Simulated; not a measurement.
# 1T-ZrS2 bilayer (AA) in a perpendicular field, part 2 of 4

What dipole does a perpendicular field induce in the 1T-ZrS2 bilayer (AA), and does the gap follow? A positive field points along +c.

Plane-wave DFT, RPBE-D3(BJ), built-in PAW (the session's first sound run).

So far. Step 2 (Relaxing the slab): The lattice constant a goes from 3.680 to 3.431 Å.

**3. Single point, field 0**

A sawtooth potential applies the field, turning back in the middle of the vacuum. With the dipole correction the typed value is the field outside the slab. The induced dipole is small, so the SCF threshold is tight.

The cell differs from the one that the last finished run ended in (c 42.403 → 26.366 Å).

Contents of input.yaml:

```yaml
crystal:
  lattice:
    - [3.4312310503, 0.0, 0.0]
    - [-1.7156155252, 2.9715332558, 0.0]
    - [0.0, 0.0, 26.3655052005]
  atoms:
    - { symbol: S, position: [0.6666666667, 0.3333333333, 0.3413551127] }
    - { symbol: Zr, position: [0.0, 0.0, 0.3988736515] }
    - { symbol: S, position: [0.3333333333, 0.6666666667, 0.456231214] }
    - { symbol: S, position: [0.6666666667, 0.3333333333, 0.543768786] }
    - { symbol: Zr, position: [0.0, 0.0, 0.6011263485] }
    - { symbol: S, position: [0.3333333333, 0.6666666667, 0.6586448873] }
kpoints:
  mp_grid: { grid: [18, 18, 1] }
  band_path:
    path: [[0, 0, 0], [0.5, 0, 0], [0.33333333, 0.33333333, 0], [0, 0, 0]]
    npoints: 16
hamiltonian:
  xc: rpbe
  dispersion: d3bj
scf:
  occupations: { method: fermi_dirac, width: 0.05 }
  convergence: { dr2_threshold: 1.0e-10 }
efield:
  axis: 3
  dipole_correction: true
  ramp_position: 0.97
  ramp_width: 0.06
  amplitude: 0
output:
  dos: { projected: true, e_range: [-6, 5] }
  bader: true
  write_potential: true
  write_density: true
  volumetric_format: npy
  elf: true
```

Command:

```sh
$ dft run input.yaml --threads 4 --pin off --max-ram 6144MiB --backend cpu --events-out ev --progress --plain --runs-dir out
```

Numbers of over 12 decimals in the logs are rounded to 6 here.

The program printed:

```text
[...]
Crystal: 6 atoms, lattice volume = 268.823 Å³
Basis set: ecut = 420 eV, 5261 PW (Γ)
Bands: 30, of which v1, the nominal top of the filled ones, is band 24 counted from 1 (23 counted from 0)
Symmetry: 6 space group operations
k-points: 37 of 324 (time reversal used)
[...]
SCF iter   1: F=—  HF=-12022.901397 eV  |F-HF|=—  |Δ(HF+E_count)|=         —  Δρ=2.29e-3  dr2=6.29e-2  ethr=1.77e-3  p=0.000 e·Å  D=4.78e-14 V/Å  ΔV_dip=-0.00 eV  dr2_dipole=5.44e-9  V_vac-E_F(+/−)=5.65/5.65 eV  ⟨swp⟩=8.1  Hψ=5821  notcnv=0
efield: sawtooth ramp at fractional position 0.9700 (set: `efield.ramp_position`, or a place that a band, a saddle search or an elastic batch's reference lends), width 0.0600; the density the first Hamiltonian is built on has a dipole p = 0.000 e·Å; the dipole correction subtracts the counter field D = 4.78e-14 V/Å, which shifts the + side's vacuum level by -0.00 eV against the − side's; the planar-averaged density in the ramp window peaks in size at 1.5e-5 e/Å³
[...]
SCF iter   2: F=—  HF=-12022.978592 eV  |F-HF|=—  |Δ(HF+E_count)|=   7.72e-2  Δρ=5.21e-3  dr2=8.63e-1  ethr=1.31e-4  p=0.000 e·Å  D=4.28e-5 V/Å  ΔV_dip=-0.00 eV  dr2_dipole=1.74e-7  V_vac-E_F(+/−)=6.15/6.15 eV  ⟨swp⟩=3.9  Hψ=2632  notcnv=0  defer=30
[...]
SCF iter  15: F=-12022.895579 eV  HF=-12022.895579 eV  |F-HF|=0.00e0  |Δ(HF+E_count)|=  5.78e-10  Δρ=9.27e-8  dr2=4.75e-11  ethr=1.00e-12  p=-0.000 e·Å  D=-5.82e-8 V/Å  ΔV_dip=0.00 eV  dr2_dipole=7.53e-13  V_vac-E_F(+/−)=5.71/5.71 eV  ⟨swp⟩=4.4  Hψ=3326  notcnv=0
SCF 1 converged in 15 iterations: F = -12022.895579 eV  dr2 = 4.75e-11
[...]
NSCF: frozen V_eff on 49 k-points
efield: sawtooth ramp at fractional position 0.9700 (kept from the solve that this one continues, or follows in the run), width 0.0600; the density the first Hamiltonian is built on has a dipole p = -0.000 e·Å; the dipole correction subtracts the counter field D = -5.82e-8 V/Å, which shifts the + side's vacuum level by +0.00 eV against the − side's; the planar-averaged density in the ramp window peaks in size at 4.7e-7 e/Å³
WARN: The output density's exchange-correlation potential varies sharply where the density is thin. Do not read a vacuum level from v_tot or v_xc, or from such a field of the output density. On a cell that repeats whose density bears no net charge and no dipole along the vacuum's axis use v_es (v_loc + v_h of the components); under efield.dipole_correction with no amplitude use v_es + v_field, which holds any externa [...]
SCF converged after 15 iterations
Free energy (F): -12022.895579 eV
[...]
Internal energy: -12022.895034 eV  (E = F + TS)
E sigma→0 (E₀):  -12022.895306 eV
Entropy (-TS):   -0.000545 eV (-0.091 meV/atom)
Fermi energy:    0.936024 eV
Dipole field:    D = 0.000001 V/Å  (p = 0.000001 e·Å, saw-weighted, corrected)
Work function:   Φ+ = 5.7142 eV   Φ− = 5.7143 eV
Levels:          The Fermi level and band energies are counted from a zero that moves with the ramp; work functions are not
[...]
--- Band table (eV; the first three rows and the last of 37) ---
  k-point 0: bands = [... 20 lower, 0.5321, 0.5321, 0.8041, 0.8041, 2.3480, 2.3480, 2.4130, 2.4130, ... 2 higher]
  k-point 1: bands = [... 20 lower, 0.3783, 0.4014, 0.5328, 0.6902, 2.3741, 2.4434, 2.4870, 2.5622, ... 2 higher]
  k-point 2: bands = [... 20 lower, -0.0925, 0.1240, 0.3613, 0.4346, 2.3189, 2.3632, 2.8297, 2.8785, ... 2 higher]
  k-point 36: bands = [... 20 lower, -1.6582, -1.4929, -1.4929, -0.9855, 3.5718, 3.5718, 3.5782, 3.6488, ... 2 higher]
--- Bader charges: 6 sites ---
  site symbol  charge [e]  shift [e]
     0      S     -1.0079     0.0007
     1     Zr      2.0016     0.0014
     2      S     -0.9937     0.0007
     3      S     -0.9939     0.0007
     4     Zr      2.0014     0.0014
     5      S     -1.0076     0.0007
  estimated error of the sums over rays = 8.3e-4 e
```

Elapsed: 43 s, on 4 threads of Arm Neoverse N1, shared host; peak memory 0.71 GiB.

Reading the cycles: dr2 is the Hartree energy of the density residual (eV), the measure of convergence; HF is the Harris–Foulkes estimate of the energy, which meets the free energy F at convergence.

Numbers from this step:

- energy at zero smearing: -12022.8953 eV
- dipole along the normal: 1.41e-6 e·Å
- gap along the path: 0.3128 eV
- smallest direct gap along the path: 1.159 eV
- ionisation energy, upper face: 5.846 eV
- electron affinity, upper face: 5.533 eV
- gap, the smaller of path and mesh: 0.3128 eV

Running mean over a fixed 2.8 Å (it still follows the layers) of the planar mean; the ramp of the sawtooth is left out. Electron's electrostatic potential energy less the Fermi level against z:

z (Å), electron's electrostatic potential energy less the Fermi level (eV) and a bar from the least value:
```
        4       5.71 ##############################
        5       5.71 ##############################
        6       5.68 ##############################
        7       4.98 #############################
        8       1.11 #####################
        9      -4.31 ##########
       10      -9.35 
       11      -9.47 
       12      -4.99 #########
       13      -2.39 ##############
       14      -3.07 #############
       15      -8.74 ##
       16      -9.58 
       17      -6.98 #####
       18      -0.49 ##################
       19       3.83 ##########################
       20       5.62 ##############################
       21       5.71 ##############################
       22       5.71 ##############################
       23       5.71 ##############################
```

The density of states has structure finer than the step of the table below, so its rows give means over 0.25 eV, whole bins alone (the curve runs from -6 to 1.94 eV). Peaks (eV: height): -4.260: 12.6, -3.900: 10.7, -3.190: 9.60, -3.020: 11.0, -2.910: 16.3, -2.690: 9.55, -1.400: 11.2.

The density of states by energy, zero at the Fermi level of the run, which the smearing sets inside the gap; means over each step:

```
energy (eV)  density of states (states/eV a cell)
      -5.75                                     0
      -5.50                                 0.745
      -5.25                                  2.85
      -5.00                                  5.94
      -4.75                                  2.55
      -4.50                                 0.780
      -4.25                                  5.77
      -4.00                                  5.58
      -3.75                                  4.72
      -3.50                                  3.32
      -3.25                                  5.90
      -3.00                                  10.1
      -2.75                                  9.36
      -2.50                                  5.38
      -2.25                                  5.27
      -2.00                                  4.03
      -1.75                                  5.46
      -1.50                                  5.79
      -1.25                                  5.41
      -1.00                                  2.99
      -0.75                                  2.02
      -0.50                                  1.23
      -0.25                                 0.237
       0.00                                7.8e-5
       0.25                                 0.494
       0.50                                  1.61
       0.75                                  1.97
       1.00                                  2.30
       1.25                                  2.84
       1.50                                  4.14
       1.75                                  2.27
```

Projected DOS per atom over height of the atomic layer and energy from the Fermi level. Layers: S Zr S S Zr S from below.

Ten even steps from '_' (0.00 states/eV) to '@' (1.87 states/eV), each cell a mean:
```
__==____==__
..##....##..
__==____==__
__--____--__
__..____..__
____________
____________
::__::::__::
==..====..==
**..****..**
++..++++..++
++::====::++
++--****--++
@@%%%%%%%%@@
++==++++==++
++::::::::++
##==::::==##
==::----::==
__::++++::__
..--####--..
__........__
____________
```
Columns: height of the atomic layer (Å) from 9 to 17.4 (not evenly spaced); rows upwards: energy from the Fermi level (eV) from -5.96 to 1.96.

The electronic bands at the labelled points (eV, zero at the Fermi level of the run, which the smearing sets inside the gap):

```
  point  band 21  band 22  band 23  band 24  band 25  band 26  band 27  band 28
      Γ    -0.40    -0.40    -0.13    -0.13     1.41     1.41     1.48     1.48
halfway    -1.52    -1.37    -1.03    -0.84     0.82     0.91     2.70     2.75
      M    -2.30    -1.44    -1.28    -0.98     0.18     0.36     3.81     3.82
halfway    -2.60    -2.19    -1.92    -1.61     1.14     1.46     3.39     3.50
      K    -2.59    -2.43    -2.43    -1.92     2.64     2.64     2.64     2.71
halfway    -2.10    -2.07    -1.26    -1.06     1.51     1.68     1.86     2.16
      Γ    -0.40    -0.40    -0.13    -0.13     1.41     1.41     1.48     1.48
```

Valence density in the ca plane at fractional y = 0.000, with atoms of Zr within 0.2 Å of it. It is the smooth field of the valence electrons, not physical close to the nuclei.

Ten steps, logarithmic in the rise over the least value, from '0' (0.0 e/Å³) to '9' (3.9 e/Å³), each cell a mean:
```
00000000000000000012237999953211112348999843
00000000000000000112345788743321123346888643
00000000000000000123444555444432234444555444
00000000000000000234554433455543345554434455
00000000000000001234554433455543345554333455
00000000000000000134554444445443234554444455
00000000000000000123444677544332223445676544
00000000000000000012336899853221112347999743
00000000000000000011237999963211112258999852
```
Columns run along c (16.0 Å, from fractional 0.07 to 0.67 of the cell), rows up along a (3.4 Å). Atoms in or near the plane, at fractional coordinates: Zr at (0.40, 0.00), Zr at (0.60, 0.00).

Electrostatic potential energy in the ca plane at fractional y = 0.000, with atoms of Zr within 0.2 Å of it. With pseudopotentials it is smooth inside the atoms' cores, unlike the true potential.

Ten even steps from '0' (-64 eV) to '9' (7 eV), each cell a mean:
```
99999999999999999999985100278999999974000479
99999999999999999999987523589999999986424689
99999999999999999999998877889999999988777889
99999999999999999999889988998899998889989988
99999999999999999999889999998899998889999988
99999999999999999999998888888999999998888899
99999999999999999999998655789999999987656789
99999999999999999999986201478999999985101589
99999999999999999999985000168999999973000379
```
Columns run along c (16.0 Å, from fractional 0.07 to 0.67 of the cell; values clipped at the 3rd and 97th percentile), rows up along a (3.4 Å). Atoms in or near the plane, at fractional coordinates: Zr at (0.40, 0.00), Zr at (0.60, 0.00).

ELF in the ca plane at fractional y = 0.000, with atoms of Zr within 0.2 Å of it. It is the smooth field of the valence electrons, not physical close to the nuclei.

Ten even steps from '0' (0.00) to '9' (0.81), each cell a mean:
```
00000000000000000001106967930100001017858821
00000000000000000123422799623420013324898423
00000000000000001368873222258852147863222368
00000000000000013689997412589973169996313699
00000000000000013689998523699983269997424799
00000000000000002579996211379972158985112489
00000000000000000246652466335641036642565236
00000000000000000012214999821210002116989611
00000000000000000000006824940000000028717820
```
Columns run along c (16.0 Å, from fractional 0.07 to 0.67 of the cell), rows up along a (3.4 Å). Atoms in or near the plane, at fractional coordinates: Zr at (0.40, 0.00), Zr at (0.60, 0.00).

The gap is 0.31 eV, with the valence edge 5.85 eV and the conduction edge 5.53 eV under the upper vacuum level.

**4. Atoms held, field 0.1 V/Å**

Changes to input.yaml since step 3:

```diff
@@ -28,6 +28,4 @@
   ramp_width: 0.06
-  amplitude: 0
+  amplitude: 0.1
 output:
-  dos: { projected: true, e_range: [-6, 5] }
-  bader: true
   write_potential: true
@@ -35,2 +33 @@
   volumetric_format: npy
-  elf: true
```

The program printed:

```text
[...]
Crystal: 6 atoms, lattice volume = 268.823 Å³
Basis set: ecut = 420 eV, 5261 PW (Γ)
Bands: 30, of which v1, the nominal top of the filled ones, is band 24 counted from 1 (23 counted from 0)
Symmetry: 6 space group operations
k-points: 37 of 324 (time reversal used)
[...]
k-point 0: bands = [... 20 lower, 0.5300, 0.5300, 0.8056, 0.8056, 2.3415, 2.3415, 2.4189, 2.4189, ... 2 higher]
  k-point 1: bands = [... 20 lower, 0.3765, 0.3994, 0.5346, 0.6916, 2.3680, 2.4490, 2.4812, 2.5675, ... 2 higher]
  k-point 2: bands = [... 20 lower, -0.0918, 0.1221, 0.3615, 0.4359, 2.3101, 2.3714, 2.8216, 2.8862, ... 2 higher]
  k-point 36: bands = [... 20 lower, -1.6358, -1.4918, -1.4912, -0.9852, 3.5652, 3.5722, 3.5759, 3.6543, ... 2 higher]
[key lines of the parts left out:]
SCF converged after 14 iterations
Free energy (F): -12022.898358 eV
Fermi energy:    0.935449 eV
Dipole field:    D = 0.037413 V/Å  (p = 0.055581 e·Å, saw-weighted, corrected)
```

Wall time 25 s (4 threads); peak memory 0.69 GiB.

The dipole is 0.0556 e·Å, and the gap 0.309 eV.

**5. Atoms held, field -0.1 V/Å**

Changes to input.yaml since step 4:

```diff
@@ -28,3 +28,3 @@
   ramp_width: 0.06
-  amplitude: 0.1
+  amplitude: -0.1
 output:
```

The program printed:

```text
[...]
Crystal: 6 atoms, lattice volume = 268.823 Å³
Basis set: ecut = 420 eV, 5261 PW (Γ)
Bands: 30, of which v1, the nominal top of the filled ones, is band 24 counted from 1 (23 counted from 0)
Symmetry: 6 space group operations
k-points: 37 of 324 (time reversal used)
[...]
k-point 0: bands = [... 20 lower, 0.5300, 0.5300, 0.8056, 0.8056, 2.3415, 2.3415, 2.4189, 2.4189, ... 2 higher]
  k-point 1: bands = [... 20 lower, 0.3765, 0.3994, 0.5346, 0.6916, 2.3680, 2.4490, 2.4812, 2.5675, ... 2 higher]
  k-point 2: bands = [... 20 lower, -0.0918, 0.1221, 0.3615, 0.4359, 2.3101, 2.3714, 2.8216, 2.8862, ... 2 higher]
  k-point 36: bands = [... 20 lower, -1.6358, -1.4918, -1.4912, -0.9852, 3.5652, 3.5722, 3.5759, 3.6543, ... 2 higher]
[key lines of the parts left out:]
SCF converged after 14 iterations
Free energy (F): -12022.898358 eV
Fermi energy:    0.935449 eV
Dipole field:    D = -0.037413 V/Å  (p = -0.055581 e·Å, saw-weighted, corrected)
```

It took 25 s on 4 threads; peak memory 0.69 GiB; 97 s of CPU time.

The dipole is -0.0556 e·Å, and the gap 0.309 eV.

**6. Atoms held, field 0.5 V/Å**

Changes to input.yaml since step 5:

```diff
@@ -28,3 +28,3 @@
   ramp_width: 0.06
-  amplitude: -0.1
+  amplitude: 0.5
 output:
```

The program printed:

```text
[...]
Crystal: 6 atoms, lattice volume = 268.823 Å³
Basis set: ecut = 420 eV, 5261 PW (Γ)
Bands: 30, of which v1, the nominal top of the filled ones, is band 24 counted from 1 (23 counted from 0)
Symmetry: 6 space group operations
k-points: 37 of 324 (time reversal used)
[...]
k-point 0: bands = [... 20 lower, 0.4862, 0.4862, 0.8340, 0.8340, 2.2661, 2.2661, 2.4813, 2.4813, ... 2 higher]
  k-point 1: bands = [... 20 lower, 0.3463, 0.3576, 0.5673, 0.7184, 2.2935, 2.4081, 2.5087, 2.6274, ... 2 higher]
  k-point 2: bands = [... 20 lower, -0.0781, 0.0826, 0.3652, 0.4607, 2.2276, 2.4389, 2.7411, 2.9223, ... 2 higher]
  k-point 36: bands = [... 20 lower, -1.6041, -1.4797, -1.4399, -0.9777, 3.4981, 3.5186, 3.5663, 3.7152, ... 2 higher]
[key lines of the parts left out:]
SCF converged after 18 iterations
Free energy (F): -12022.965108 eV
Fermi energy:    0.924010 eV
Dipole field:    D = 0.187362 V/Å  (p = 0.278347 e·Å, saw-weighted, corrected)
```

Run time: 28 s. Hardware: 4 threads; peak memory 0.69 GiB.

The dipole is 0.278 e·Å, and the gap 0.231 eV.

**7. Atoms held, field -0.3 V/Å**

Changes to input.yaml since step 6:

```diff
@@ -28,4 +28,6 @@
   ramp_width: 0.06
-  amplitude: 0.5
+  amplitude: -0.3
 output:
+  dos: { projected: true, e_range: [-6, 5] }
+  bader: true
   write_potential: true
@@ -33 +35,2 @@
   volumetric_format: npy
+  elf: true
```

The program printed:

```text
[...]
Crystal: 6 atoms, lattice volume = 268.823 Å³
Basis set: ecut = 420 eV, 5261 PW (Γ)
Bands: 30, of which v1, the nominal top of the filled ones, is band 24 counted from 1 (23 counted from 0)
Symmetry: 6 space group operations
k-points: 37 of 324 (time reversal used)
[...]
k-point 36: bands = [... 20 lower, -1.6081, -1.4862, -1.4746, -0.9824, 3.5392, 3.5455, 3.5762, 3.6830, ... 2 higher]
--- Bader charges: 6 sites ---
  site symbol  charge [e]  shift [e]
     0      S     -0.9941     0.0007
     1     Zr      2.0021     0.0014
     2      S     -0.9975     0.0007
     3      S     -0.9897     0.0007
     4     Zr      2.0004     0.0014
     5      S     -1.0213     0.0007
  estimated error of the sums over rays = 8.3e-4 e
[key lines of the parts left out:]
SCF converged after 15 iterations
Free energy (F): -12022.920596 eV
Fermi energy:    0.931258 eV
Dipole field:    D = -0.112297 V/Å  (p = -0.166830 e·Å, saw-weighted, corrected)
```

Elapsed: 43 s, on 4 threads; peak memory 0.7 GiB.

The dipole is -0.167 e·Å, and the gap 0.279 eV.

(Part 2 of 4 ends here.)

[Logs are printed without paths, hosts, clocks, repeated set-up lines and the standing remarks that a program may print on its own settings, such as how far it seeks lower states.]

[Hosts, paths, dates, database ids (printed as entryN), source tags and the programs' standing remarks are cut or masked in the printed files.]

[Maps of the electrostatic potential energy from the program leave out the sawtooth potential of an applied field or a dipole correction, so their vacuum need not be flat; planar profiles and work functions include it.]
